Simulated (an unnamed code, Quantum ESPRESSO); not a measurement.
# ErSi2 (P6/mmm): zone-centre phonons

Which modes does ErSi2 (P6/mmm) have at the zone centre?

Program: Quantum ESPRESSO 7.5. Level of theory: DFT PBEsol, scalar-relativistic, plane waves, PseudoDojo norm-conserving, 4f in core pseudopotentials. Results are calculated unless marked as measured.

## (1) The structure

Symmetry: P6/mmm, No. 191, hexagonal system. The conventional cell has a = 4.070 Å, b = 4.070 Å, c = 3.862 Å, α = 90.00°, β = 90.00°, γ = 120.00°. Nearest to Er lie 12 Si at 3.04 Å. Nearest to Si lie 3 Si at 2.35 Å and 6 Er at 3.04 Å. Farther neighbours are not listed.

Coordinates:

```
Er Si
1.0
     4.07007    0.00000    0.00000
    -2.03504    3.52478    0.00000
     0.00000    0.00000    3.86153
Er Si
1 2
Direct
  0.00000 0.00000 0.00000
  0.66667 0.33333 0.50000
  0.33333 0.66667 0.50000
```

## (2) A probe with smearing

Before anything dear is run, a loose run with smearing shows whether this is a metal and how far the cell is from rest.

probe.in reads:

```
&control
   calculation = 'scf'
   prefix = 'x'
   outdir = './tmp'
   pseudo_dir = './pseudo'
   tprnfor = .true.
   tstress = .true.
   verbosity = 'high'
/
&system
   ibrav = 4
   celldm(1) = 7.69131876
   celldm(3) = 0.94876162
   nat = 3
   ntyp = 2
   ecutwfc = 44.0
   input_dft = 'pbesol'
   occupations = 'smearing'
   smearing = 'gaussian'
   degauss = 0.01
/
&electrons
   conv_thr = 1.0d-07
   mixing_beta = 0.7
   electron_maxstep = 100
/
ATOMIC_SPECIES
 Er    167.2590  Er.upf
 Si     28.0850  Si.upf
ATOMIC_POSITIONS crystal
 Er     0.000000000   0.000000000   0.000000000
 Si     0.666666670   0.333333330   0.500000000
 Si     0.333333330   0.666666670   0.500000000
K_POINTS automatic
 6 6 6 0 0 0
```

Command:

```console
$ OMP_NUM_THREADS=1 mpirun -n 4 pw.x -nk 4 -in probe.in > probe.out
```

Output:

```text
[banners, grids, parts of the stress and lines that vanish by symmetry left out]
Program PWSCF v.7.5
     IMPORTANT: XC functional enforced from input :
     Exchange-correlation= PBESOL
                           (   1   4  10   8   0   0   0)
[...]
kinetic-energy cutoff     =      44.0000  Ry
     charge density cutoff     =     176.0000  Ry
     scf convergence threshold =      1.0E-07
[...]
Exchange-correlation= PBESOL
                           (   1   4  10   8   0   0   0)
[...]
24 Sym. Ops., with inversion, found
[...]
(     0          1          0      )
                  (     0          0          1      )
[...]
(  0.0000000  1.0000000  0.0000000 )
                  (  0.0000000  0.0000000  1.0000000 )
[...]
(     0         -1          0      )
[...]
(    -1          0          0      )
                  (     0          0          1      )
[...]
( -0.8660254 -0.5000000  0.0000000 )
                  (  0.0000000  0.0000000  1.0000000 )
[...]
number of k points=    28  Gaussian smearing, width (Ry)=  0.0100
[...]
End of self-consistent calculation
[...]
the Fermi energy is    11.3957 ev
!    total energy              =    -107.12366198 Ry
[...]
convergence has been achieved in   7 iterations
[...]
atom    1 type  1   force =    -0.00000000    0.00000000    0.00000000
     atom    2 type  2   force =    -0.00000000    0.00000000   -0.00000000
     atom    3 type  2   force =     0.00000000    0.00000000    0.00000000
[...]
Total force =     0.000000     Total SCF correction =     0.000000
[...]
total   stress  (Ry/bohr**3)                   (kbar)     P=      -29.90
[...]
XML data file, charge density, pseudopotentials, collected wavefunctions

   JOB DONE.
```

Wall time 3.7 s (4 MPI ranks of Arm Neoverse V2, shared host).

This step gave:

```yaml
volume_per_atom: 18.47 Å³
pressure: -2.991 GPa
gap_on_the_k_mesh: 0 eV
```

No gap opens on this mesh, so smearing is kept; the start stands at -3.0 GPa.

## (3) Relaxation

The harmonic expansion starts where the forces on the atoms vanish, and stress shifts the frequencies, so cell and atoms are relaxed with tight thresholds.

relax.in reads:

```
&control
   calculation = 'vc-relax'
   prefix = 'x'
   outdir = './tmp'
   pseudo_dir = './pseudo'
   tprnfor = .true.
   tstress = .true.
   forc_conv_thr = 2.0d-05
   etot_conv_thr = 1.0d-07
   nstep = 40
/
&system
   ibrav = 4
   celldm(1) = 7.69131876
   celldm(3) = 0.94876162
   nat = 3
   ntyp = 2
   ecutwfc = 44.0
   input_dft = 'pbesol'
   occupations = 'smearing'
   smearing = 'mv'
   degauss = 0.02
/
&electrons
   conv_thr = 1.0d-11
   mixing_beta = 0.7
   electron_maxstep = 100
/
&ions
/
&cell
   press_conv_thr = 0.1
/
ATOMIC_SPECIES
 Er    167.2590  Er.upf
 Si     28.0850  Si.upf
ATOMIC_POSITIONS crystal
 Er     0.000000000   0.000000000   0.000000000
 Si     0.666666670   0.333333330   0.500000000
 Si     0.333333330   0.666666670   0.500000000
K_POINTS automatic
 9 9 8 0 0 0
```

Command:

```console
$ OMP_NUM_THREADS=1 mpirun -n 4 pw.x -nk 4 -in relax.in > relax.out
```

Output:

```text
[banners, grids, parts of the stress and lines that vanish by symmetry left out]
[banner, memory and clock lines left out]
Program PWSCF v.7.5

[...]
Exchange-correlation= PBESOL
                           (   1   4  10   8   0   0   0)
[...]
kinetic-energy cutoff     =      44.0000  Ry
     charge density cutoff     =     176.0000  Ry
     scf convergence threshold =      1.0E-11
[...]
energy convergence thresh.=      1.0E-07
     force convergence thresh. =      2.0E-05
     press convergence thresh. =      1.0E-01
     Exchange-correlation= PBESOL
                           (   1   4  10   8   0   0   0)
[...]
24 Sym. Ops., with inversion, found
[...]
number of k points=    60  Marzari-Vanderbilt smearing, width (Ry)=  0.0200
[...]
c_bands:  1 eigenvalues not converged
[...]
End of self-consistent calculation
[...]
the Fermi energy is    11.2878 ev
!    total energy              =    -107.12362844 Ry
[...]
convergence has been achieved in  10 iterations
[...]
atom    1 type  1   force =     0.00000000   -0.00000000   -0.00000000
     atom    2 type  2   force =     0.00000000    0.00000000    0.00000000
     atom    3 type  2   force =     0.00000000    0.00000000   -0.00000000
     Total force =     0.000000     Total SCF correction =     0.000000
[...]
total   stress  (Ry/bohr**3)                   (kbar)     P=      -25.47
[...]
number of bfgs steps    =   0
[...]
CELL_PARAMETERS (alat=  7.69131876)
[...]
ATOMIC_POSITIONS (crystal)
Er               0.0000000000       -0.0000000000       -0.0000000000
Si               0.6666666700        0.3333333300        0.5000000000
Si               0.3333333300        0.6666666700        0.5000000000
[...]
New effective cutoffs (rho, wfc):  177.06   44.51
[...]
End of self-consistent calculation
[...]
the Fermi energy is    11.4655 ev
!    total energy              =    -107.12432852 Ry
[...]
convergence has been achieved in   8 iterations
[...]
atom    1 type  1   force =    -0.00000000    0.00000000    0.00000000
     atom    2 type  2   force =     0.00000000   -0.00000000   -0.00000000
     atom    3 type  2   force =     0.00000000   -0.00000000   -0.00000000
     Total force =     0.000000     Total SCF correction =     0.000000
[...]
total   stress  (Ry/bohr**3)                   (kbar)     P=      -13.69
[...]
number of bfgs steps    =   1
[...]
CELL_PARAMETERS (alat=  7.69131876)
[...]
ATOMIC_POSITIONS (crystal)
Er              -0.0000000000        0.0000000000       -0.0000000000
[...]
New effective cutoffs (rho, wfc):  179.96   45.31
[...]
End of self-consistent calculation
[...]
the Fermi energy is    11.6876 ev
!    total energy              =    -107.12468414 Ry
[...]
convergence has been achieved in   9 iterations
[...]
atom    1 type  1   force =     0.00000000    0.00000000   -0.00000000
     atom    2 type  2   force =    -0.00000000    0.00000000    0.00000000
     atom    3 type  2   force =     0.00000000   -0.00000000   -0.00000000
     Total force =     0.000000     Total SCF correction =     0.000000
[...]
total   stress  (Ry/bohr**3)                   (kbar)     P=        1.60
[...]
number of bfgs steps    =   2
[...]
CELL_PARAMETERS (alat=  7.69131876)
[...]
ATOMIC_POSITIONS (crystal)
[...]
New effective cutoffs (rho, wfc):  181.17   45.62
[...]
End of self-consistent calculation
[...]
the Fermi energy is    11.6864 ev
!    total energy              =    -107.12475199 Ry
[...]
convergence has been achieved in   7 iterations
[...]
atom    1 type  1   force =     0.00000000   -0.00000000   -0.00000000
     atom    2 type  2   force =     0.00000000    0.00000000    0.00000000
     atom    3 type  2   force =    -0.00000000   -0.00000000   -0.00000000
     Total force =     0.000000     Total SCF correction =     0.000000
[...]
total   stress  (Ry/bohr**3)                   (kbar)     P=        1.29
[...]
number of bfgs steps    =   4
[...]
CELL_PARAMETERS (alat=  7.69131876)
[...]
ATOMIC_POSITIONS (crystal)
[...]
New effective cutoffs (rho, wfc):  182.09   45.86
[...]
End of self-consistent calculation
[...]
the Fermi energy is    11.6716 ev
!    total energy              =    -107.12477154 Ry
[...]
convergence has been achieved in   7 iterations
[...]
atom    1 type  1   force =     0.00000000   -0.00000000   -0.00000000
     atom    2 type  2   force =    -0.00000000   -0.00000000   -0.00000000
     atom    3 type  2   force =     0.00000000    0.00000000    0.00000000
     Total force =     0.000000     Total SCF correction =     0.000000
[...]
total   stress  (Ry/bohr**3)                   (kbar)     P=        0.04
[...]
number of bfgs steps    =   5
[...]
CELL_PARAMETERS (alat=  7.69131876)
[...]
ATOMIC_POSITIONS (crystal)
[...]
New effective cutoffs (rho, wfc):  182.05   45.85
[...]
End of self-consistent calculation
[...]
the Fermi energy is    11.6710 ev
!    total energy              =    -107.12477156 Ry
[...]
convergence has been achieved in   5 iterations
[...]
atom    1 type  1   force =    -0.00000000   -0.00000000   -0.00000000
     atom    2 type  2   force =     0.00000000    0.00000000   -0.00000000
     atom    3 type  2   force =    -0.00000000   -0.00000000    0.00000000
     Total force =     0.000000     Total SCF correction =     0.000000
[...]
total   stress  (Ry/bohr**3)                   (kbar)     P=        0.01
[...]
bfgs converged in   7 scf cycles and   6 bfgs steps
[...]
End of BFGS Geometry Optimization
     Final enthalpy           =    -107.1247715600 Ry
     File ./tmp/x.bfgs deleted, as requested
[...]
CELL_PARAMETERS (alat=  7.69131876)
[...]
ATOMIC_POSITIONS (crystal)
[...]
Si               0.6666666700        0.3333333300        0.5000000000
Si               0.3333333300        0.6666666700        0.5000000000
[...]
Final scf calculation at the relaxed structure.
[...]
kinetic-energy cutoff     =      44.0000  Ry
     charge density cutoff     =     176.0000  Ry
     scf convergence threshold =      1.0E-13
[...]
press convergence thresh. =      1.0E-01
     Exchange-correlation= PBESOL
                           (   1   4  10   8   0   0   0)
[...]
24 Sym. Ops., with inversion, found
[...]
number of k points=    60  Marzari-Vanderbilt smearing, width (Ry)=  0.0200
[...]
c_bands:  2 eigenvalues not converged
[...]
End of self-consistent calculation
[...]
the Fermi energy is    11.6710 ev
!    total energy              =    -107.12437128 Ry
[...]
convergence has been achieved in  11 iterations
[...]
atom    1 type  1   force =     0.00000000   -0.00000000   -0.00000000
     atom    2 type  2   force =    -0.00000000   -0.00000000    0.00000000
     atom    3 type  2   force =     0.00000000    0.00000000   -0.00000000
     Total force =     0.000000     Total SCF correction =     0.000000
[...]
total   stress  (Ry/bohr**3)                   (kbar)     P=       -1.21
[...]
XML data file, charge density, pseudopotentials, collected wavefunctions
```

It took 48 s on 4 MPI ranks; 3.2 min of CPU time.

Relaxation path:

| step | energy less that of the first step (eV) | largest force (eV/Å) | pressure (GPa) | volume (Å³) |
| --- | --- | --- | --- | --- |
| 1 | 0.0000 | 0.0000 | -2.55 | 55.40 |
| 2 | -0.0095 | 0.0000 | -1.37 | 54.68 |
| 3 | -0.0144 | 0.0000 | 0.16 | 53.80 |
| 4 | -0.0148 | 0.0000 | 0.19 | 53.77 |
| 5 | -0.0153 | 0.0000 | 0.13 | 53.79 |
| 6 | -0.0156 | 0.0000 | 0.00 | 53.83 |
| 7 | -0.0156 | 0.0000 | 0.00 | 53.83 |
| 8 | -0.0101 | 0.0000 | -0.12 | 53.83 |

| conventional cell, symmetrised | before | after | change |
| --- | --- | --- | --- |
| a (Å) | 4.070 | 4.055 | -0.4 % |
| b (Å) | 4.070 | 4.055 | -0.4 % |
| c (Å) | 3.862 | 3.781 | -2.1 % |
| volume (Å³/atom) | 18.47 | 17.94 | -2.8 % |

The relaxed structure:

```
CELL_PARAMETERS angstrom
4.05453 0.00000 0.00000
-2.02727 3.51133 0.00000
0.00000 0.00000 3.78116
ATOMIC_POSITIONS crystal
Er 0.00000 0.00000 0.00000
Si 0.66667 0.33333 0.50000
Si 0.33333 0.66667 0.50000
```

The last row of the table of steps is pw.x's closing run on a basis chosen anew for the final cell, so its energy can jump.

This step gave:

- volume per atom: 17.94 Å³
- pressure: -0.1207 GPa

The volume changes by -2.8 % from the cell with which this run began.

## (4) Ground state

Perturbation theory inherits every error of the wavefunctions, so the threshold is set near the limit of the arithmetic. Smearing stays on, as the first look found no gap above 0.3 eV.

scf.in reads:

```
&control
   calculation = 'scf'
   prefix = 'x'
   outdir = './tmp'
   pseudo_dir = './pseudo'
   tprnfor = .true.
   tstress = .true.
/
&system
   ibrav = 4
   celldm(1) = 7.66195911
   celldm(3) = 0.9325753
   nat = 3
   ntyp = 2
   ecutwfc = 44.0
   input_dft = 'pbesol'
   occupations = 'smearing'
   smearing = 'mv'
   degauss = 0.02
/
&electrons
   conv_thr = 1.0d-12
   mixing_beta = 0.7
   electron_maxstep = 100
/
ATOMIC_SPECIES
 Er    167.2590  Er.upf
 Si     28.0850  Si.upf
ATOMIC_POSITIONS crystal
 Er     0.000000000   0.000000000   0.000000000
 Si     0.666666667   0.333333333   0.500000000
 Si     0.333333333   0.666666667   0.500000000
K_POINTS automatic
 10 10 8 0 0 0
```

Command:

```console
$ OMP_NUM_THREADS=1 mpirun -n 4 pw.x -nk 4 -in scf.in > scf.out
```

Output:

```text
[banners, grids, parts of the stress and lines that vanish by symmetry left out]
[banner, memory and clock lines left out]
Program PWSCF v.7.5

[...]
Exchange-correlation= PBESOL
                           (   1   4  10   8   0   0   0)
[...]
kinetic-energy cutoff     =      44.0000  Ry
     charge density cutoff     =     176.0000  Ry
     scf convergence threshold =      1.0E-12
[...]
Exchange-correlation= PBESOL
                           (   1   4  10   8   0   0   0)
[...]
24 Sym. Ops., with inversion, found
[...]
number of k points=    70  Marzari-Vanderbilt smearing, width (Ry)=  0.0200
[...]
End of self-consistent calculation
[...]
the Fermi energy is    11.6866 ev
!    total energy              =    -107.12473181 Ry
[...]
convergence has been achieved in  11 iterations
[...]
atom    1 type  1   force =     0.00000000    0.00000000   -0.00000000
     atom    2 type  2   force =     0.00000000   -0.00000000    0.00000000
     atom    3 type  2   force =     0.00000000    0.00000000    0.00000000
     Total force =     0.000000     Total SCF correction =     0.000000
[...]
total   stress  (Ry/bohr**3)                   (kbar)     P=       -0.15
[...]
XML data file, charge density, pseudopotentials, collected wavefunctions
```

It took 10 s on 4 MPI ranks.

Read from the output:

```yaml
pressure: -0.01500 GPa
```

The cell stands at -0.015 GPa, close enough for phonons.

(Continued in part 2 of 3.)

[Host names and launcher messages were left out of these logs when they were recorded.]

[Logs are printed without paths, hosts, clocks, repeated set-up lines and the standing remarks that a program may print on its own settings, such as how far it seeks lower states.]

[Hosts, paths, dates, database ids (printed as entryN), source tags and the programs' standing remarks are cut or masked in the printed files.]
